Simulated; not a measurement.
```
! title: The perfect V wire along [111], 10 atoms a period
! method: DFT PBE, plane waves, PAW; relaxation of a wire's period; PAW set soft_1 (and 1 further level or step)
! program: unnamed code
! settings of one run: cutoff 420 eV, 1×1×31 k-mesh, Fermi-Dirac occupations, smearing width 0.05 eV, PAW set soft 1
! cost: 2 runs, 97 s in all on 4 threads of Intel Xeon Platinum 8488C (Sapphire Rapids), shared host (the runs of this entry)
! notes: This run has no spin polarisation, although V can carry a moment. Values taken over the cell’s volume include its vacuum.
! cell length, PBE: 2.456 Å
! ballistic conductance by band crossings, a lower bound, PBE: 12 G₀
CELL_PARAMETERS angstrom
13.14300 0.00000 0.00000
0.00000 12.90300 0.00000
0.00000 0.00000 2.45580
ATOMIC_POSITIONS crystal
V 0.42207 0.45424 0.97768
V 0.57698 0.72760 0.04208
V 0.27191 0.36564 0.28498
V 0.41704 0.64651 0.33392
V 0.58296 0.35351 0.33274
V 0.72809 0.63439 0.38169
V 0.26825 0.54641 0.62729
V 0.42302 0.27242 0.62458
V 0.57793 0.54578 0.68899
V 0.73175 0.45362 0.03938
```

[Logs are printed without paths, hosts, clocks, repeated set-up lines and the standing remarks that a program may print on its own settings, such as how far it seeks lower states.]

[Hosts, paths, dates, database ids (printed as entryN), source tags and the programs' standing remarks are cut or masked in the printed files.]
